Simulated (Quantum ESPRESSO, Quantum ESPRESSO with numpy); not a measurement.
# What limits the mobility in KLiH2 (invented, alpha-NaFeO2 type), part 2 of 2

Estimate the carrier mobilities of KLiH2 (invented, alpha-NaFeO2 type) from masses, dielectric constants, phonons and deformation potentials. The cell was relaxed beforehand at this level; its volume lies 10.8 % under that of the starting entry.

Quantum ESPRESSO 7.5; DFT LDA, scalar-relativistic, plane waves, GBRV ultrasoft pseudopotentials.

So far. Step 5 (Linear response at Γ): The three lowest modes stand at up to 12 cm⁻¹ in size, where pure translations would give zero. Step 6 (dynmat.x): The highest mode in this list at Γ, 913.8 cm⁻¹, is mostly motion of H (100 % of the kinetic energy). The strongest infrared line lies at 460 cm⁻¹ (E_u L_3' I), followed by 631 (A_2u L_2' I) and 107 (E_u L_3' I).

## (8) Zone-centre modes with the field of longitudinal waves

File dynmat.in:

```
&input
   fildyn = 'g.dyn'
   asr = 'simple'
   fileig = 'dynmat.eig'
   q(1) = 0.0
   q(2) = 0.0
   q(3) = 1.0
/
```

Launch:

```sh
> dynmat.x -in dynmat.in > dynmat.out
```

Output:

```text
[banner, memory and clock lines left out]
Program DYNMAT v.7.5

     Reading Dynamical Matrix from file g.dyn
     ...Force constants read
     ...epsilon and Z* read

     Polarizability (A^3 units)
     multiply by 0.530826 for Clausius-Mossotti correction
        11.532490   -0.000000   -0.000000
         0.000000   11.532490   -0.000000
         0.000000    0.000000   10.958438

     IR activities are in (D/A)^2/amu units

# mode   [cm-1]    [THz]      IR
    1     -0.00   -0.0000    0.0000
    2     -0.00   -0.0000    0.0000
    3     -0.00   -0.0000    0.0000
[...]
freq (    8) =      13.785070 [THz] =     459.820439 [cm-1]
[...]
freq (    9) =      18.452316 [THz] =     615.503000 [cm-1]
[...]
freq (   10) =      18.452316 [THz] =     615.503000 [cm-1]
[...]
freq (   11) =      27.396295 [THz] =     913.842038 [cm-1]
[...]
freq (   12) =      27.845513 [THz] =     928.826328 [cm-1]
[...]
(  0.000000   0.000000     0.000000   0.000000     0.703661   0.000000   )
 ( -0.000000   0.000000    -0.000000   0.000000     0.703661   0.000000   )
 **************************************************************************
```

Wall time 0.46 s (1 thread of Arm Neoverse V2, shared host); peak memory 0.16 GiB.

## (9) Polaron and mobility models

The masses and dielectric data now enter closed formulas: Feynman's polaron for polar coupling, and, with the potentials and the stiffness, relaxation times for acoustic, polar and impurity scattering.

This step: DFT LDA, scalar-relativistic, plane waves, GBRV ultrasoft pseudopotentials (Quantum ESPRESSO with numpy post-processing).

This step gave:

| Property | Result |
| --- | --- |
| electron hydrogenic level | 18.5 meV, effective-mass donor or acceptor, conductivity mass and static constant |
| electron bohr radius | 20.1 Å |
| hole hydrogenic level | 38.9 meV, effective-mass donor or acceptor, conductivity mass and static constant |
| hole bohr radius | 9.58 Å |
| Wannier exciton binding | 352, 12.5 meV, with eps_inf and with eps_static |

Parabolic valleys; elastic rates added, polar scattering with in-scattering (Rode's ladder). Electrons at 300 K, model:

| n = N_ionised (cm^-3) | mobility (cm²/Vs) | \|S\| (uV/K) | conductivity (S/cm) | power factor (uW/cm K²) |
| --- | --- | --- | --- | --- |
| 1.00e15 | 239 | 972 | 0.0382 | 0.0361 |
| 1.00e16 | 237 | 774 | 0.379 | 0.227 |
| 1.00e17 | 227 | 578 | 3.64 | 1.22 |
| 1.00e18 | 192 | 389 | 30.8 | 4.65 |
| 1.00e19 | 129 | 200 | 206 | 8.25 |
| 1.00e20 | 65.9 | 55 | 1060 | 3.2 |

Isotropic Froehlich model, one effective LO mode; binding, v, w, mass and radius near 0 K, while the mobility takes v and w at 300 K. Polarons, by row:

| carrier | Froehlich alpha | alpha hw (meV) | Feynman binding energy (meV) | v | w | model mass v²/w² (band masses) | radius (Å) | Hellwarth mobility at 300 K (cm²/Vs) |
| --- | --- | --- | --- | --- | --- | --- | --- | --- |
| electron | 1.84 | 197 | 203 | 3.17 | 2.69 | 1.39 | 14.9 | 74.8 |
| hole | 3.37 | 361 | 382 | 3.46 | 2.43 | 2.02 | 5.8 | 13 |

300 K, model. Mobility, electron, mobility against carriers:

| carriers (cm^-3) | mobility, electron, mobility (cm²/Vs) |
| --- | --- |
| 1.0e15 | 239 |
| 1.0e16 | 237 |
| 1.0e17 | 227 |
| 1.0e18 | 192 |
| 1.0e19 | 129 |
| 1.0e20 | 65.9 |

Models at n = N_ionised = 1e16 cm^-3; no intervalley or optical deformation scattering. Table of electron mobility by temperature; values in cm²/Vs:

| temperature (K) | Hellwarth polaron | acoustic | polar optical | impurity | total |
| --- | --- | --- | --- | --- | --- |
| 100 | 1.1e5 | 3450 | 1.6e6 | 28100 | 2510 |
| 150 | 2620 | 1880 | 26800 | 45800 | 1500 |
| 200 | 424 | 1220 | 3420 | 65200 | 815 |
| 300 | 74.8 | 664 | 407 | 1.1e5 | 237 |
| 400 | 32.9 | 431 | 130 | 1.6e5 | 95.6 |
| 500 | 20.5 | 309 | 62.9 | 2.1e5 | 50.7 |
| 700 | 12.1 | 186 | 26.5 | 3.2e5 | 22.9 |

Models at n = N_ionised = 1e16 cm^-3; no intervalley or optical deformation scattering. Hole mobility, Hellwarth polaron against temperature:

| temperature (K) | hole mobility, Hellwarth polaron (cm²/Vs) |
| --- | --- |
| 100 | 20000 |
| 150 | 457 |
| 200 | 74 |
| 300 | 13 |
| 400 | 5.67 |
| 500 | 3.53 |
| 700 | 2.13 |

Formulas: α = (e²/4πε₀ħ)(1/ε∞ − 1/ε₀)√(m/2ħω) with the density-of-states mass of one valley; Feynman's variational v and w at temperature (Ōsaka), with Hellwarth's mobility on the conductivity mass; acoustic rate ∝ D² kT g(E)/C; Brooks–Herring impurities; elastic rates added at each energy, and the polar term solved with its in-scattering on Rode's ladder of energies E ± ħω; hydrogenic level 13.6 eV · m/ε₀² on the conductivity mass.

The models took:

| Property | Result |
| --- | --- |
| masses from | DFT LDA, scalar-relativistic, plane waves, GBRV ultrasoft pseudopotentials  |
| coupling from | DFT LDA, scalar-relativistic, plane waves, GBRV ultrasoft pseudopotentials  |
| ε∞ | 3.652  |
| ε static | 19.34  |
| LO energy | 107.3 meV, effective (Hellwarth-Biaggio B) |
| longitudinal modulus | 41.1 GPa |
| potential reference | deepest semicore band  |
| electron DOS mass | 0.541 m_e, one valley and band |
| electron conductivity mass | 0.509 m_e |
| electron valleys or bands | 1  |
| electron deformation potential | 4.32 eV (0.5 at least) |
| hole DOS mass | 1.81 m_e, one valley and band |
| hole conductivity mass | 1.07 m_e |
| hole valleys or bands | 3  |

## (10) Summary of results

| Property | Result |
| --- | --- |
| electron polaron | α = 1.84, binding 203 meV, Hellwarth mobility (polar modes) 74.8 cm²/Vs at 300 K |
| hole polaron | α = 3.37, binding 382 meV, Hellwarth mobility (polar modes) 13 cm²/Vs at 300 K |
| electron mobility, model, 300 K, 1e17 cm⁻³ | 227 cm²/Vs |
| electron hydrogenic level | 18.5 meV, effective-mass donor or acceptor, conductivity mass and static constant |
| electron bohr radius | 20.1 Å |
| hole hydrogenic level | 38.9 meV, effective-mass donor or acceptor, conductivity mass and static constant |
| hole bohr radius | 9.58 Å |
| Wannier exciton binding | 352, 12.5 meV, with eps_inf and with eps_static |

Both carriers couple with intermediate strength, and form large polarons of raised mass. No relaxation-time mobility is given for the hole: its polar coupling is too strong for a scattering picture. The continuum model cannot tell whether a carrier traps itself on a few atoms, as holes do in many halides and oxides. Two models stand side by side: the polaron model dresses the carrier and counts polar modes alone, while the relaxation-time model keeps the bare mass and adds acoustic and impurity scattering, so their mobilities need not agree. Hellwarth's formula also reads low where kT is well under the phonon energy, by about 3kT/2ħω. For electrons at 300 K and 1e16 cm⁻³ the polar optical scattering limits the model's mobility. The pressure coefficient in the table follows from the strain along each axis, since pressure strains this cell unevenly. The masses differ strongly by direction, which one averaged mobility hides. These are closed-form models on parabolic, isotropic bands, good for trends. They leave out intervalley, optical deformation and piezoelectric scattering, so where polar coupling is weak the mobilities can be several times too high, for holes up to ten times. Semilocal functionals usually give gaps that are too small, and light masses that are too light along with them. The structure was built on a prototype and is not known to exist; its stability against other structures was not tested. Below cubic symmetry pressure strains the axes unequally, so the pressure coefficient is built from the potentials along the axes and differs from −a/B.

[Launcher and loader lines and one remark on files are left out of these logs.]

[Logs are printed without paths, hosts, clocks, repeated set-up lines and the standing remarks that a program may print on its own settings, such as how far it seeks lower states.]

[Hosts, paths, dates, database ids (printed as entryN), source tags and the programs' standing remarks are cut or masked in the printed files.]
